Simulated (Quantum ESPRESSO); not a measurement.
# 1T-HfS2, 2 layers, AA stacking: a series in biaxial strain, part 2 of 7

Wanted: a table for 1T-HfS2, 2 layers, AA stacking against biaxial strain, and what can be fitted to it.

Quantum ESPRESSO 7.5; plane-wave DFT, PBE, GBRV ultrasoft pseudopotentials.

So far. Step 2 (Relaxing cell and ions of the reference):  The last row is no step: it is a fresh SCF in the final cell with a new plane-wave basis, -1 meV from the row before.

### 3. Relaxing the ions, -4 %

Level of this step: plane-wave DFT, PBE-D3(BJ), GBRV ultrasoft pseudopotentials (Quantum ESPRESSO).

File m0.relax.in:

```
&control
  prefix = 'm0.relax'
  outdir = './out'
  pseudo_dir = './pseudo'
  nstep = 40
  forc_conv_thr = 0.0003
  calculation = 'relax'
  tstress = .true.
/
&system
  ibrav = 0
  nat = 6
  ntyp = 2
  ecutwfc = 50
  ecutrho = 250
  vdw_corr = 'grimme-d3'
  dftd3_version = 4
  occupations = 'smearing'
  smearing = 'fd'
  degauss = 0.002
/
&electrons
  conv_thr = 1e-09
  mixing_beta = 0.4
  electron_maxstep = 120
  mixing_mode = 'plain'
/
&ions
/
ATOMIC_SPECIES
  S   32.0600  s_pbe_v1.4.uspp.F.UPF
  Hf  178.4900  hf_pbe_v1.uspp.F.UPF
CELL_PARAMETERS angstrom
  3.47186333664000 0.00000000000000 0.00000000000000
  -1.73593166880000 3.00672184800000 0.00000000000000
  0.00000000000000 0.00000000000000 24.62431838100000
ATOMIC_POSITIONS crystal
  S   0.666666666700 0.333333333300 0.322981570700
  Hf  0.000000000000 0.000000000000 0.382025112400
  S   0.333333333300 0.666666666700 0.440948283700
  S   0.666666666700 0.333333333300 0.559051716300
  Hf  0.000000000000 0.000000000000 0.617974887600
  S   0.333333333300 0.666666666700 0.677018429300
K_POINTS automatic
  12 12 1 0 0 0
```

On the command line:

```sh
$ OMP_NUM_THREADS=1 mpirun -n 4 pw.x -nk 4 -in m0.relax.in > m0.relax.out
```

Log:

```text
[banner, memory and clock lines left out]
Program PWSCF v.7.5 starts
[citation notice left out]

[...]
Message from routine setup:
[...]
bravais-lattice index     =            0
     lattice parameter (alat)  =       6.5609  a.u.
     unit-cell volume          =    1734.6693 (a.u.)^3
     number of atoms/cell      =            6
     number of atomic types    =            2
     number of electrons       =        48.00
     number of Kohn-Sham states=           29
     kinetic-energy cutoff     =      50.0000  Ry
     charge density cutoff     =     250.0000  Ry
     scf convergence threshold =      1.0E-09
     mixing beta               =       0.4000
     number of iterations used =            8  plain     mixing
     energy convergence thresh.=      1.0E-04
     force convergence thresh. =      3.0E-04
     Exchange-correlation= SLA  PW   PBE  PBE
                           (   1   4   3   4   0   0   0)
     nstep                     =           40

[...]
PseudoPot. # 1 for S  read from file:
     ./pseudo/s_pbe_v1.4.uspp.F.UPF
     Pseudo is Ultrasoft + core correction, Zval =  6.0
     Generated by new atomic code, or converted to UPF format
     Using radial grid of  907 points,  6 beta functions with:
                l(1) =   0
                l(2) =   0
                l(3) =   1
                l(4) =   1
                l(5) =   2
                l(6) =   2
     Q(r) pseudized with  8 coefficients,  rinner =    1.300   1.300   1.300
                                                       1.300   1.300

     PseudoPot. # 2 for Hf read from file:
     ./pseudo/hf_pbe_v1.uspp.F.UPF
     Pseudo is Ultrasoft + core correction, Zval = 12.0
     Generated by new atomic code, or converted to UPF format
     Using radial grid of  921 points,  8 beta functions with:
                l(1) =   0
                l(2) =   0
                l(3) =   0
                l(4) =   1
                l(5) =   1
                l(6) =   2
                l(7) =   2
                l(8) =   3
     Q(r) pseudized with  6 coefficients,  rinner =    1.200   1.200   1.200
                                                       1.200   1.200   1.200
                                                       1.200

     atomic species   valence    mass     pseudopotential
     S                 6.00    32.06000     S ( 1.00)
     Hf               12.00   178.49000     Hf( 1.00)

     12 Sym. Ops., with inversion, found

[...]
number of k points=    19  Fermi-Dirac smearing, width (Ry)=  0.0020
[...]
Dense  grid:   116071 G-vectors     FFT dimensions: (  36,  36, 240)

     Smooth grid:    82907 G-vectors     FFT dimensions: (  30,  30, 216)

     Check: negative core charge=   -0.000006

     Initial potential from superposition of free atoms

     starting charge      43.9998, renormalised to      48.0000

     negative rho (up, down):  2.382E-01 0.000E+00
     Starting wfcs are   42 randomized atomic wfcs

     per-process dynamical memory:   114.3 Mb

     Self-consistent Calculation

     iteration #  1     ecut=    50.00 Ry     beta= 0.40
     Davidson diagonalization with overlap
     ethr =  1.00E-02,  avg # of iterations =  3.8

     negative rho (up, down):  2.303E-01 0.000E+00

     total energy              =    -414.99042041 Ry
     estimated scf accuracy    <       1.95312587 Ry

     iteration #  2     ecut=    50.00 Ry     beta= 0.40
[...]
negative rho (up, down):  2.289E-01 0.000E+00

[...]
total energy              =    -415.03349462 Ry
     estimated scf accuracy    <       0.37168813 Ry

     iteration #  3     ecut=    50.00 Ry     beta= 0.40
[...]
negative rho (up, down):  2.302E-01 0.000E+00

[...]
total energy              =    -415.09898071 Ry
     estimated scf accuracy    <       0.04154106 Ry

     iteration #  4     ecut=    50.00 Ry     beta= 0.40
[...]
negative rho (up, down):  2.324E-01 0.000E+00

[...]
total energy              =    -415.10912829 Ry
     estimated scf accuracy    <       0.01391920 Ry

     iteration #  5     ecut=    50.00 Ry     beta= 0.40
[...]
negative rho (up, down):  2.326E-01 0.000E+00

[...]
total energy              =    -415.11288610 Ry
     estimated scf accuracy    <       0.01018940 Ry

     iteration #  6     ecut=    50.00 Ry     beta= 0.40
[...]
negative rho (up, down):  2.327E-01 0.000E+00

[...]
total energy              =    -415.11173415 Ry
     estimated scf accuracy    <       0.00287132 Ry

[...]
iteration # 11     ecut=    50.00 Ry     beta= 0.40
[...]
negative rho (up, down):  2.333E-01 0.000E+00

[...]
total energy              =    -415.11281116 Ry
     estimated scf accuracy    <       0.00000005 Ry

     iteration # 12     ecut=    50.00 Ry     beta= 0.40
[...]
negative rho (up, down):  2.333E-01 0.000E+00

[...]
total energy              =    -415.11281118 Ry
     estimated scf accuracy    <          5.5E-09 Ry

     iteration # 13     ecut=    50.00 Ry     beta= 0.40
[...]
negative rho (up, down):  2.333E-01 0.000E+00

[...]
total energy              =    -415.11281118 Ry
     estimated scf accuracy    <          5.0E-09 Ry

     iteration # 14     ecut=    50.00 Ry     beta= 0.40
[...]
negative rho (up, down):  2.333E-01 0.000E+00

[...]
End of self-consistent calculation

          k = 0.0000 0.0000 0.0000 ( 10455 PWs)   bands (ev):

   -60.7678 -60.7678 -29.5386 -29.5384 -29.3739 -29.3739 -29.3739 -29.3739
   -12.6784 -12.5246 -11.1267 -10.8804  -4.2053  -3.5363  -1.9610  -1.9610
    -1.9384  -1.9384  -0.8817   0.1542   0.8357   0.8357   0.9134   0.9134
     2.9006   2.9006   2.9258   2.9258   3.4097

          k = 0.0000 0.0962 0.0000 ( 10413 PWs)   bands (ev):

   -60.7669 -60.7669 -29.5341 -29.5339 -29.3963 -29.3962 -29.3788 -29.3788
   -12.5801 -12.4260 -11.1251 -10.8898  -4.0971  -3.4409  -2.2722  -2.1409
    -1.9165  -1.8883  -0.5514   0.1771   0.3099   0.3627   0.5857   0.6767
     2.9175   2.9339   3.2041   3.2289   3.5682

[...]
the Fermi energy is     1.3016 ev

!    total energy              =    -415.11281118 Ry
     estimated scf accuracy    <          1.4E-10 Ry
     smearing contrib. (-TS)   =      -0.00000000 Ry
     internal energy E=F+TS    =    -415.11281118 Ry

     The total energy is F=E-TS. E is the sum of the following terms:
     one-electron contribution =   -1980.99489523 Ry
     hartree contribution      =     995.02173500 Ry
     xc contribution           =    -185.70159253 Ry
     ewald contribution        =     756.69217309 Ry
     DFT-D3 Dispersion         =      -0.13023151 Ry

     convergence has been achieved in  14 iterations

     negative rho (up, down):  2.333E-01 0.000E+00

     Forces acting on atoms (cartesian axes, Ry/au):

     atom    1 type  1   force =    -0.00000000   -0.00000000   -0.03577634
     atom    2 type  2   force =     0.00000000    0.00000000    0.00040169
     atom    3 type  1   force =     0.00000000    0.00000000    0.03602794
     atom    4 type  1   force =     0.00000000    0.00000000   -0.03602794
     atom    5 type  2   force =    -0.00000000   -0.00000000   -0.00040169
     atom    6 type  1   force =     0.00000000    0.00000000    0.03577634

     Total force =     0.071807     Total SCF correction =     0.000043

     Computing stress (Cartesian axis) and pressure

     negative rho (up, down):  2.333E-01 0.000E+00
          total   stress  (Ry/bohr**3)                   (kbar)     P=       48.34
   0.00037910   0.00000000  -0.00000000           55.77        0.00       -0.00
   0.00000000   0.00037910  -0.00000000            0.00       55.77       -0.00
   0.00000000   0.00000000   0.00022769            0.00        0.00       33.49

     BFGS Geometry Optimization
     Energy error            =      5.2E-03 Ry
     Gradient error          =      3.6E-02 Ry/Bohr

     number of scf cycles    =   1
     number of bfgs steps    =   0

     energy             new  =    -415.1128111816 Ry

     new trust radius        =       0.0360279399 bohr
     new conv_thr            =       0.0000000010 Ry

ATOMIC_POSITIONS (crystal)
S                0.6666666667        0.3333333333        0.3222127363
Hf               0.0000000000        0.0000000000        0.3820337448
S                0.3333333333        0.6666666667        0.4417225250
S                0.6666666667        0.3333333333        0.5582774750
Hf              -0.0000000000       -0.0000000000        0.6179662552
S                0.3333333333        0.6666666667        0.6777872637

[...]
NEW-OLD atomic charge density approx. for the potential

     Check: negative core charge=   -0.000006

     negative rho (up, down):  2.333E-01 0.000E+00

     per-process dynamical memory:   130.2 Mb

[...]
!    total energy              =    -415.11716734 Ry
[...]
Total force =     0.049583     Total SCF correction =     0.000046
[...]
number of bfgs steps    =   1
[...]
energy             new  =    -415.1171673441 Ry
[...]
new trust radius        =       0.0396307339 bohr
[...]
!    total energy              =    -415.12013239 Ry
[...]
Total force =     0.025596     Total SCF correction =     0.000003
[...]
number of bfgs steps    =   2
[...]
energy             new  =    -415.1201323925 Ry
[...]
new trust radius        =       0.0428296377 bohr
[...]
!    total energy              =    -415.12123077 Ry
[...]
Total force =     0.001461     Total SCF correction =     0.000053
[...]
number of bfgs steps    =   3
[...]
energy             new  =    -415.1212307715 Ry
[...]
new trust radius        =       0.0015730175 bohr
[...]
!    total energy              =    -415.12123320 Ry
[...]
Total force =     0.001333     Total SCF correction =     0.000009
[...]
number of bfgs steps    =   4
[...]
energy             new  =    -415.1212331987 Ry
[...]
new trust radius        =       0.0017303193 bohr
[...]
!    total energy              =    -415.12123624 Ry
[...]
Total force =     0.001390     Total SCF correction =     0.000005
[...]
number of bfgs steps    =   5
[...]
energy             new  =    -415.1212362354 Ry
[...]
new trust radius        =       0.0025954789 bohr
[...]
!    total energy              =    -415.12126139 Ry
[...]
Total force =     0.002078     Total SCF correction =     0.000015
[...]
number of bfgs steps    =   8
[...]
energy             new  =    -415.1212613908 Ry
[...]
new trust radius        =       0.0087597413 bohr
[...]
Self-consistent Calculation

     iteration #  1     ecut=    50.00 Ry     beta= 0.40
     Davidson diagonalization with overlap
     ethr =  1.00E-06,  avg # of iterations =  6.0

     negative rho (up, down):  2.334E-01 0.000E+00

     total energy              =    -415.12048745 Ry
     estimated scf accuracy    <       0.00158143 Ry

[...]
iteration # 13     ecut=    50.00 Ry
```

Elapsed: 14 min, on 4 MPI ranks of Arm Neoverse V1, shared host; peak memory 1.3 GiB; 56 min of CPU time.

Step by step:

| step | energy less that of the first step (eV) | largest force (eV/Å) |
| --- | --- | --- |
| 1 | 0.0000 | 0.9263 |
| 2 | -0.0593 | 0.6397 |
| 3 | -0.0996 | 0.3370 |
| 4 | -0.1146 | 0.0209 |
| 5 | -0.1146 | 0.0143 |
| 6 | -0.1146 | 0.0194 |
| 7 | -0.1147 | 0.0248 |
| 8 | -0.1148 | 0.0304 |
| 9 | -0.1150 | 0.0358 |
| 10 | -0.1152 | 0.0407 |
| 11 | -0.1155 | 0.0440 |
| 12 | -0.1159 | 0.0425 |
| 13 | -0.1162 | 0.0306 |
| 14 | -0.1163 | 0.0203 |
| 15 | -0.1163 | 0.0010 |

The atoms that moved most (Å):

| atom | dx | dy | dz | length |
| --- | --- | --- | --- | --- |
| S1 | 0.000 | 0.000 | -0.107 | 0.107 |
| S6 | 0.000 | 0.000 | 0.107 | 0.107 |
| Hf5 | 0.000 | 0.000 | 0.043 | 0.043 |
| Hf2 | 0.000 | 0.000 | -0.043 | 0.043 |
| S3 | 0.000 | 0.000 | 0.021 | 0.021 |
| S4 | 0.000 | 0.000 | -0.021 | 0.021 |

The relaxed structure:

```xyz
6
Lattice="3.4719 0.0000 0.0000 -1.7359 3.0067 0.0000 0.0000 0.0000 24.6243" Properties=species:S:1:pos:R:3
S     1.7359    1.0022    7.8460
Hf    0.0000    0.0000    9.3642
S     0.0000    2.0045   10.8792
S     1.7359    1.0022   13.7451
Hf    0.0000    0.0000   15.2601
S     0.0000    2.0045   16.7783
```

The relaxation lowers the energy by 19 meV an atom.

Numbers from this step:

```
free energy  : -5648.0138 eV
Fermi energy : 1.283 eV
```

### 4. SCF with pw.x, -4 %

The self-consistent run of this member.

Level of this step: plane-wave DFT, PBE, GBRV ultrasoft pseudopotentials (Quantum ESPRESSO 7.5).

File m0.scf.in:

```
&control
  prefix = 'm0.scf'
  outdir = './out'
  pseudo_dir = './pseudo'
  calculation = 'scf'
  tprnfor = .true.
/
&system
  ibrav = 0
  nat = 6
  ntyp = 2
  ecutwfc = 40
  ecutrho = 200
  occupations = 'smearing'
  smearing = 'fd'
  degauss = 0.002
  nbnd = 28
/
&electrons
  conv_thr = 1e-09
  mixing_beta = 0.4
  electron_maxstep = 120
  mixing_mode = 'plain'
/
ATOMIC_SPECIES
  S   32.0600  s_pbe_v1.4.uspp.F.UPF
  Hf  178.4900  hf_pbe_v1.uspp.F.UPF
CELL_PARAMETERS angstrom
  3.47186333664000 0.00000000000000 0.00000000000000
  -1.73593166880000 3.00672184800000 0.00000000000000
  0.00000000000000 0.00000000000000 24.62431838100000
ATOMIC_POSITIONS crystal
  S   0.666666666700 0.333333333300 0.318629599000
  Hf  0.000000000000 0.000000000000 0.380282206000
  S   0.333333333300 0.666666666700 0.441808372600
  S   0.666666666700 0.333333333300 0.558191627400
  Hf  0.000000000000 0.000000000000 0.619717794000
  S   0.333333333300 0.666666666700 0.681370401000
K_POINTS automatic
  12 12 1 0 0 0
```

On the command line:

```sh
$ OMP_NUM_THREADS=1 mpirun -n 4 pw.x -nk 4 -in m0.scf.in > m0.scf.out
```

Log:

```text
[banner, memory and clock lines left out]
Program PWSCF v.7.5 starts
[citation notice left out]

[...]
Message from routine setup:
[...]
bravais-lattice index     =            0
     lattice parameter (alat)  =       6.5609  a.u.
     unit-cell volume          =    1734.6693 (a.u.)^3
     number of atoms/cell      =            6
     number of atomic types    =            2
     number of electrons       =        48.00
     number of Kohn-Sham states=           28
     kinetic-energy cutoff     =      40.0000  Ry
     charge density cutoff     =     200.0000  Ry
     scf convergence threshold =      1.0E-09
     mixing beta               =       0.4000
     number of iterations used =            8  plain     mixing
     Exchange-correlation= SLA  PW   PBE  PBE
                           (   1   4   3   4   0   0   0)

[...]
PseudoPot. # 1 for S  read from file:
     ./pseudo/s_pbe_v1.4.uspp.F.UPF
     Pseudo is Ultrasoft + core correction, Zval =  6.0
     Generated by new atomic code, or converted to UPF format
     Using radial grid of  907 points,  6 beta functions with:
                l(1) =   0
                l(2) =   0
                l(3) =   1
                l(4) =   1
                l(5) =   2
                l(6) =   2
     Q(r) pseudized with  8 coefficients,  rinner =    1.300   1.300   1.300
                                                       1.300   1.300

     PseudoPot. # 2 for Hf read from file:
     ./pseudo/hf_pbe_v1.uspp.F.UPF
     Pseudo is Ultrasoft + core correction, Zval = 12.0
     Generated by new atomic code, or converted to UPF format
     Using radial grid of  921 points,  8 beta functions with:
                l(1) =   0
                l(2) =   0
                l(3) =   0
                l(4) =   1
                l(5) =   1
                l(6) =   2
                l(7) =   2
                l(8) =   3
     Q(r) pseudized with  6 coefficients,  rinner =    1.200   1.200   1.200
                                                       1.200   1.200   1.200
                                                       1.200

     atomic species   valence    mass     pseudopotential
     S                 6.00    32.06000     S ( 1.00)
     Hf               12.00   178.49000     Hf( 1.00)

     12 Sym. Ops., with inversion, found

[...]
number of k points=    19  Fermi-Dirac smearing, width (Ry)=  0.0020
[...]
Dense  grid:    82907 G-vectors     FFT dimensions: (  30,  30, 216)

     Smooth grid:    59293 G-vectors     FFT dimensions: (  27,  27, 192)

     Check: negative core charge=   -0.000016

     Initial potential from superposition of free atoms

     starting charge      43.9998, renormalised to      48.0000

     negative rho (up, down):  2.262E-01 0.000E+00
     Starting wfcs are   42 randomized atomic wfcs

     per-process dynamical memory:    78.6 Mb

     Self-consistent Calculation

     iteration #  1     ecut=    40.00 Ry     beta= 0.40
     Davidson diagonalization with overlap
     ethr =  1.00E-02,  avg # of iterations =  3.2

     negative rho (up, down):  2.184E-01 0.000E+00

     total energy              =    -414.88812896 Ry
     estimated scf accuracy    <       1.94314801 Ry

     iteration #  2     ecut=    40.00 Ry     beta= 0.40
[...]
negative rho (up, down):  2.171E-01 0.000E+00

[...]
total energy              =    -414.90691632 Ry
     estimated scf accuracy    <       0.38666893 Ry

     iteration #  3     ecut=    40.00 Ry     beta= 0.40
[...]
negative rho (up, down):  2.183E-01 0.000E+00

[...]
total energy              =    -414.97645831 Ry
     estimated scf accuracy    <       0.04924114 Ry

     iteration #  4     ecut=    40.00 Ry     beta= 0.40
[...]
negative rho (up, down):  2.198E-01 0.000E+00

[...]
total energy              =    -414.98705556 Ry
     estimated scf accuracy    <       0.01714144 Ry

     iteration #  5     ecut=    40.00 Ry     beta= 0.40
[...]
negative rho (up, down):  2.201E-01 0.000E+00

[...]
total energy              =    -414.99139871 Ry
     estimated scf accuracy    <       0.01647067 Ry

     iteration #  6     ecut=    40.00 Ry     beta= 0.40
[...]
negative rho (up, down):  2.200E-01 0.000E+00

[...]
total energy              =    -414.99005242 Ry
     estimated scf accuracy    <       0.00433737 Ry

[...]
iteration # 11     ecut=    40.00 Ry     beta= 0.40
[...]
negative rho (up, down):  2.205E-01 0.000E+00

[...]
total energy              =    -414.99155036 Ry
     estimated scf accuracy    <       0.00000022 Ry

     iteration # 12     ecut=    40.00 Ry     beta= 0.40
[...]
negative rho (up, down):  2.205E-01 0.000E+00

[...]
total energy              =    -414.99155038 Ry
     estimated scf accuracy    <       0.00000003 Ry

     iteration # 13     ecut=    40.00 Ry     beta= 0.40
[...]
negative rho (up, down):  2.205E-01 0.000E+00

[...]
total energy              =    -414.99155039 Ry
     estimated scf accuracy    <       0.00000001 Ry

     iteration # 14     ecut=    40.00 Ry     beta= 0.40
[...]
negative rho (up, down):  2.205E-01 0.000E+00

[...]
End of self-consistent calculation

          k = 0.0000 0.0000 0.0000 (  7497 PWs)   bands (ev):

   -60.9026 -60.9026 -29.6191 -29.6188 -29.4749 -29.4749 -29.4749 -29.4749
   -12.5120 -12.3380 -11.1428 -10.8867  -4.1738  -3.4954  -1.6384  -1.6384
    -1.6122  -1.6122  -0.9513   0.1107   0.9089   0.9089   0.9933   0.9933
     2.9640   2.9640   2.9879   2.9879

          k = 0.0000 0.0962 0.0000 (  7491 PWs)   bands (ev):

   -60.9018 -60.9018 -29.6149 -29.6145 -29.4960 -29.4959 -29.4796 -29.4796
   -12.4186 -12.2444 -11.1331 -10.8877  -4.0639  -3.3976  -2.0175  -1.8465
    -1.6008  -1.5681  -0.5796   0.1789   0.3702   0.4145   0.6720   0.7698
     2.9346   2.9490   3.2448   3.2667

[...]
the Fermi energy is     1.2788 ev

!    total energy              =    -414.99155039 Ry
     estimated scf accuracy    <          9.5E-10 Ry
     smearing contrib. (-TS)   =      -0.00000004 Ry
     internal energy E=F+TS    =    -414.99155035 Ry

     The total energy is F=E-TS. E is the sum of the following terms:
     one-electron contribution =   -1926.93979859 Ry
     hartree contribution      =     967.93373070 Ry
     xc contribution           =    -185.53564894 Ry
     ewald contribution        =     729.55016648 Ry

     convergence has been achieved in  14 iterations

     negative rho (up, down):  2.205E-01 0.000E+00

     Forces acting on atoms (cartesian axes, Ry/au):

     atom    1 type  1   force =    -0.00000000   -0.00000000   -0.00348196
     atom    2 type  2   force =     0.00000000    0.00000000   -0.00305536
     atom    3 type  1   force =     0.00000000    0.00000000   -0.00084447
     atom    4 type  1   force =     0.00000000    0.00000000    0.00084447
     atom    5 type  2   force =    -0.00000000   -0.00000000    0.00305536
     atom    6 type  1   force =     0.00000000   -0.00000000    0.00348196

     Total force =     0.006659     Total SCF correction =     0.000116

[...]
```

Elapsed: 45 s, on 4 MPI ranks; peak memory 0.9 GiB; 3 min of CPU time.

Read from the output:

| Property | Result |
| --- | --- |
| free energy | -5646.2477 eV |
| Fermi energy | 1.279 eV |
| valence top, on the run's zero | 0.9933 eV |
| conduction bottom, on the run's zero | 1.578 eV |
| gap by band count | 0.5850 eV |

[end of part 2 of 7]

[Logs are printed without paths, hosts, clocks, repeated set-up lines and the standing remarks that a program may print on its own settings, such as how far it seeks lower states.]

[Hosts, paths, dates, database ids (printed as entryN), source tags and the programs' standing remarks are cut or masked in the printed files.]

[Maps of the electrostatic potential energy from the unnamed code leave out the sawtooth potential of an applied field or a dipole correction, so their vacuum need not be flat; planar profiles and work functions include it.]
